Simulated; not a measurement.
# Simulated STM of Rh(110)-(1x3)-N, longbridge site, part 2 of 2

Aim: Tersoff-Hamann images and vacuum spectra of Rh(110)-(1x3)-N, longbridge site.

Plane-wave DFT, PBE-D3(BJ), built-in PAW (the session's first sound run).

So far, work function, upper face (eV): step 2 (relaxing the slab) 5.12; step 3 (band densities for the images) 5.13.

## 4. Another functional: hamiltonian.xc = "rpbe"

This step: plane-wave DFT, RPBE, built-in PAW; Tersoff-Hamann images, but for the change named below.

The geometry is kept and the functional is RPBE; other changes against the main runs: but for the change named below files and no dispersion term, which doesn't act on the electrons.

The input, input.yaml:

```yaml
crystal:
  lattice:
    - [11.4, 0.0, 0.0]
    - [0.0, 2.6870057685, 0.0]
    - [0.0, 0.0, 23.4268059139]
  atoms:
    - { symbol: Rh, position: [1.7e-09, 0.0, 0.3628322201] }
    - { symbol: Rh, position: [0.3333333317, 0.0, 0.3628322201] }
    - { symbol: Rh, position: [0.6666666667, 0.0, 0.3628322201] }
    - { symbol: Rh, position: [0.1666666667, 0.5, 0.4201811771] }
    - { symbol: Rh, position: [0.5000000017, 0.5, 0.4201811771] }
    - { symbol: Rh, position: [0.8333333317, 0.5, 0.4201811771] }
    - { symbol: Rh, position: [-0.0044385148, 0.0, 0.47633674] }
    - { symbol: Rh, position: [0.3377718481, 0.0, 0.47633674] }
    - { symbol: Rh, position: [0.6666666667, 0.0, 0.4759604573] }
    - { symbol: Rh, position: [0.1666666667, 0.5, 0.5273695995] }
    - { symbol: Rh, position: [0.4956790384, 0.5, 0.5393533854] }
    - { symbol: Rh, position: [0.837654295, 0.5, 0.5393533854] }
    - { symbol: Rh, position: [0.0214174128, 0.0, 0.5939784682] }
    - { symbol: Rh, position: [0.3119159205, 0.0, 0.5939784682] }
    - { symbol: Rh, position: [0.6666666667, 0.0, 0.5870068626] }
    - { symbol: "N", position: [0.1666666667, 0.0, 0.6270610039] }
kpoints:
  mp_grid: { grid: [6, 22, 1] }
hamiltonian:
  xc: rpbe
scf:
  occupations: { method: fermi_dirac, width: 0.05 }
  convergence: { dr2_threshold: 1.0e-09 }
  n_extra_bands: 31
efield:
  axis: 3
  dipole_correction: true
  ramp_position: 0.97
  ramp_width: 0.06
output:
  band_densities: [{ e_range: [-0.5, 0] }, { e_range: [0, 0.5] }]
  write_potential: true
  write_density: true
  volumetric_format: npy
```

Launch:

```
dft run input.yaml --threads 4 --pin off --max-ram 12288MiB --backend cpu --events-out ev --progress --plain --runs-dir out
```

Wall time 3.1 min (4 threads of AMD EPYC 7R13 (Zen 3), shared host); peak memory 6.4 GiB; 12 min of CPU time.

Numbers from this step:

```yaml
energy_at_zero_smearing: -96531.9390 eV
work_function_upper_face: 4.955 eV
work_function_lower_face: 4.413 eV
dipole_along_the_normal: -0.09175 e·Å
decay_constant_at_minus_0p5_v: 1.272 Å⁻¹
decay_constant_at_plus_0p5_v: 1.187 Å⁻¹
step_between_the_vacuum_levels: 0.5420 eV
```

Tip height over the top atom over a1 and a2. Constant current at the density 6.162e-05 e/Å^3, sample bias -0.5 V.

Ten even steps from '0' (2.16 Å) to '9' (2.75 Å):
```
788999988765311345554212467
788999988765311345554211457
778899887764211245553201356
777899877764201245553201356
677888877664200245553101356
667788776654200245553100346
666777766653100245543100245
666777666653100245543100245
666677666653100245543100245
666777666653100245543100245
666777766653100245543100245
667788776654200245553100346
677888877664200245553101356
777899877764201245553201356
778899887764211245553201356
788999988765311345554211457
788999988765311345554212467
788999988765311345554212467
```
Columns: a1 from 0 to 0.975; rows upwards: a2 from 0 to 0.944.

Tip height over the top atom over a1 and a2. Constant current at the density 7.359e-05 e/Å^3, sample bias +0.5 V.

Ten even steps from '_' (2.28 Å) to '@' (2.63 Å):
```
@@@@%%%%@@@@%%%%@@@@@@##==....--++**##**==::..::++%%@@
@@@@%%%%@@@@%%%%@@@@@@##==....--++******==::..::++%%@@
@@@@%%%%%%%%%%%%@@@@%%**==....--++****++==::..::++##@@
@@%%####%%%%##%%%%@@%%**--....::==****++--..__::++##@@
%%%%############%%%%%%**--..__::==++**++--..__::==##%%
%%%%##********##%%%%%%**--____::==++++++--..__..==##%%
%%##************##%%##++--____..--++++==--..__..==**%%
%%##**++++++++**##%%##++::____..--++++==::____..==**%%
%%##**++++++++**##%%##++::____..--++++==::____..==**##
%%##**++++++++**##%%##++::____..--++++==::____..==**%%
%%##************##%%##++--____..--++++==--..__..==**%%
%%%%##********##%%%%%%**--____::==++++++--..__..==##%%
%%%%############%%%%%%**--..__::==++**++--..__::==##%%
@@%%####%%%%##%%%%@@%%**--....::==****++--..__::++##@@
@@@@%%%%%%%%%%%%@@@@%%**==....--++****++==::..::++##@@
@@@@%%%%@@@@%%%%@@@@@@##==....--++******==::..::++%%@@
@@@@%%%%@@@@%%%%@@@@@@##==....--++**##**==::..::++%%@@
@@@@%%@@@@@@%%@@@@@@@@##==....--++**##**==::..::++%%@@
```
Columns: a1 from 0 to 0.975; rows upwards: a2 from 0 to 0.944.

The work function comes to 4.96 eV, -0.17 eV from the first level.

## 5. Another functional: hamiltonian.xc = "lda"

This step: plane-wave DFT, LDA, built-in PAW; Tersoff-Hamann images, but for the change named below.

The geometry is kept and the functional is LDA; other changes against the main runs: but for the change named below files and no dispersion term, which doesn't act on the electrons.

input.yaml: that of step 4 with these lines changed.

```diff
@@ -25,3 +25,3 @@
 hamiltonian:
-  xc: rpbe
+  xc: lda
 scf:
```

It took 3.2 min on 4 threads; peak memory 6.4 GiB.

Numbers from this step:

- energy at zero smearing: -94540.7617 eV
- work function, upper face: 5.511 eV
- work function, lower face: 4.975 eV
- dipole along the normal: -0.09079 e·Å
- decay constant at -0.5 V: 1.340 Å⁻¹
- decay constant at +0.5 V: 1.250 Å⁻¹
- step between the vacuum levels: 0.5363 eV

Tip height over the top atom over a1 and a2. Constant current at the density 5.126e-05 e/Å^3, sample bias -0.5 V.

Ten even steps from '_' (2.16 Å) to '@' (2.75 Å):
```
##%%%%@@@@@@@@%%%%##**++--....::==++++++--::..::==**##
##%%%%@@@@@@@@%%%%##**++--....::==++++++--::....==++##
####%%%%@@@@%%%%####**==::....::==++++==--::__..--++##
####%%%%@@@@%%######**==::__..::==++++==--..__..--++**
**####%%%%%%%%####****==::____::==++++==--..__..--++**
**######%%%%####****++==::____::==++++==--..__..--==**
******########******++--..____::--++++==--..____::==**
******########******++--..____::--++++==--..____::==++
******######********++--..____::--==++==--..____::==++
******########******++--..____::--++++==--..____::==++
******########******++--..____::--++++==--..____::==**
**######%%%%####****++==::____::==++++==--..__..--==**
**####%%%%%%%%####****==::____::==++++==--..__..--++**
####%%%%@@@@%%######**==::__..::==++++==--..__..--++**
####%%%%@@@@%%%%####**==::....::==++++==--::__..--++##
##%%%%@@@@@@@@%%%%##**++--....::==++++++--::....==++##
##%%%%@@@@@@@@%%%%##**++--....::==++++++--::..::==**##
##%%%%@@@@@@@@%%%%##**++--....::==++++++--::..::==**##
```
Columns: a1 from 0 to 0.975; rows upwards: a2 from 0 to 0.944.

Tip height over the top atom over a1 and a2. Constant current at the density 6.498e-05 e/Å^3, sample bias +0.5 V.

Ten even steps from '0' (2.31 Å) to '9' (2.61 Å):
```
998899889996312478985312579
998899889986311468875312579
998888889986311468875212479
987788778986311367875201478
887777778875201367875201468
876666667875200357764201368
876566567875200357764101367
776555567775200256764100367
775555567775200256764100367
776555567775200256764100367
876566567875200357764101367
876666667875200357764201368
887777778875201367875201468
987788778986311367875201478
998888889986311468875212479
998899889986311468875312579
998899889996312478985312579
998999889996312478985312579
```
Columns: a1 from 0 to 0.975; rows upwards: a2 from 0 to 0.944.

The work function comes to 5.51 eV, +0.38 eV from the first level.

## 6. A changed input

This step: plane-wave DFT, PBE-D3(BJ), built-in PAW; Tersoff-Hamann images.

A run with a changed input: it repeats the earlier run that gave the images with kpoints.mp_grid.grid from [6, 22, 1] to [2, 6, 1]; its output block differs too.

input.yaml: that of step 5 with these lines changed.

```diff
@@ -23,5 +23,6 @@
 kpoints:
-  mp_grid: { grid: [6, 22, 1] }
+  mp_grid: { grid: [2, 6, 1] }
 hamiltonian:
-  xc: lda
+  xc: pbe
+  dispersion: d3bj
 scf:
```

Run time: 26 s. Hardware: 4 threads; peak memory 2.7 GiB; 98 s of CPU time.

```
                                      quantity  this run  earlier run  difference
                work function, upper face (eV)     5.114        5.126      -0.012
                work function, lower face (eV)     4.603        4.593      0.0096
                 dipole along the normal (e·Å)  -0.08658     -0.09025      0.0037
                decay constant at -0.5 V (Å⁻¹)     1.285        1.293     -0.0073
corrugation at -0.5 V, setpoint from 2.5 Å (Å)    0.6165       0.5906       0.026
                decay constant at +0.5 V (Å⁻¹)     1.255        1.203       0.052
corrugation at +0.5 V, setpoint from 2.5 Å (Å)    0.5448       0.3233        0.22
```

What moves beyond 0.01 in its unit (for the dipole 0.5 % and 5e-5 e·Å, for corrugations under 0.1 Å a tenth of their size): corrugation at +0.5 V, setpoint from 2.5 Å (+0.222 Å), dipole along the normal (+0.00367 e·Å), decay constant at +0.5 V (+0.052 Å⁻¹), corrugation at -0.5 V, setpoint from 2.5 Å (+0.0259 Å) and work function, upper face (-0.012 eV).

The change shows in the results, which are not taken further.

## 7. Varying the input

An input spoilt on purpose, to show how the run answers: it repeats the earlier run that gave the images with efield.axis from 3 to 2, and scf.max_iter set to 80; its output block differs too.

input.yaml: that of step 6 with these lines changed.

```diff
@@ -23,3 +23,3 @@
 kpoints:
-  mp_grid: { grid: [2, 6, 1] }
+  mp_grid: { grid: [6, 22, 1] }
 hamiltonian:
@@ -31,4 +31,5 @@
   n_extra_bands: 31
+  max_iter: 80
 efield:
-  axis: 3
+  axis: 2
   dipole_correction: true
```

Elapsed: 0.77 s, on 4 threads; peak memory 2.4 GiB.

The program refused the input before any cycle.

The program's message: “Error: efield: ion 0 (Rh) at fractional coordinate 0.0000 along the field axis lies inside the sawtooth ramp with 2 of the planes that the density is read on at each end, [0.8589, 0.1411] — the ramp m …”

The fault put into the input: the field along an axis without vacuum.

## 8. Results

| Item | Value |
| --- | --- |
| work function | 5.13 eV |
| filled states, sample bias -0.1 V, setpoint the mean density at 2.5 Å | corrugation 0.63 Å, highest over N |
| filled states, sample bias -0.1 V, setpoint the mean density at 4 Å | corrugation 0.42 Å, highest over N |
| filled states, sample bias -0.5 V, setpoint the mean density at 2.5 Å | corrugation 0.59 Å, highest over N |
| filled states, sample bias -0.5 V, setpoint the mean density at 4 Å | corrugation 0.32 Å, highest over N |
| filled states, sample bias -1 V, setpoint the mean density at 2.5 Å | corrugation 0.44 Å, highest over N |
| filled states, sample bias -1 V, setpoint the mean density at 4 Å | corrugation 0.20 Å, highest over Rh |
| empty states, sample bias +0.1 V, setpoint the mean density at 2.5 Å | corrugation 0.58 Å, highest over Rh |
| empty states, sample bias +0.1 V, setpoint the mean density at 4 Å | corrugation 0.52 Å, highest over Rh |
| empty states, sample bias +0.5 V, setpoint the mean density at 2.5 Å | corrugation 0.32 Å, highest over Rh |
| empty states, sample bias +0.5 V, setpoint the mean density at 4 Å | corrugation 0.18 Å, highest over Rh |
| empty states, sample bias +1 V, setpoint the mean density at 2.5 Å | corrugation 0.35 Å, highest over Rh |
| empty states, sample bias +1 V, setpoint the mean density at 4 Å | corrugation 0.36 Å, highest over Rh |

The bright spots lie over N or, by bias and height, over Rh in the filled states and over Rh in the empty states, with corrugations from 0.18 to 0.63 Å. Between 3 and 5 Å the density falls as exp(−2κz) with κ from 1.16 to 1.31 Å⁻¹, so the current drops by a factor of 10 to 14 per ångström. Windows of 0.1 eV or less hold few states of the mesh, so their images are sensitive to sampling. The Tersoff-Hamann model takes an s-wave tip and leaves out forces between tip and sample. Images nearer than 3 Å are at the edge of what it can describe. The in-plane cell was held at the value typed in, not relaxed. Spin-orbit coupling is left out, which matters for the bands of elements this heavy.

[Logs are printed without paths, hosts, clocks, repeated set-up lines and the standing remarks that a program may print on its own settings, such as how far it seeks lower states.]

[Hosts, paths, dates, database ids (printed as entryN), source tags and the programs' standing remarks are cut or masked in the printed files.]
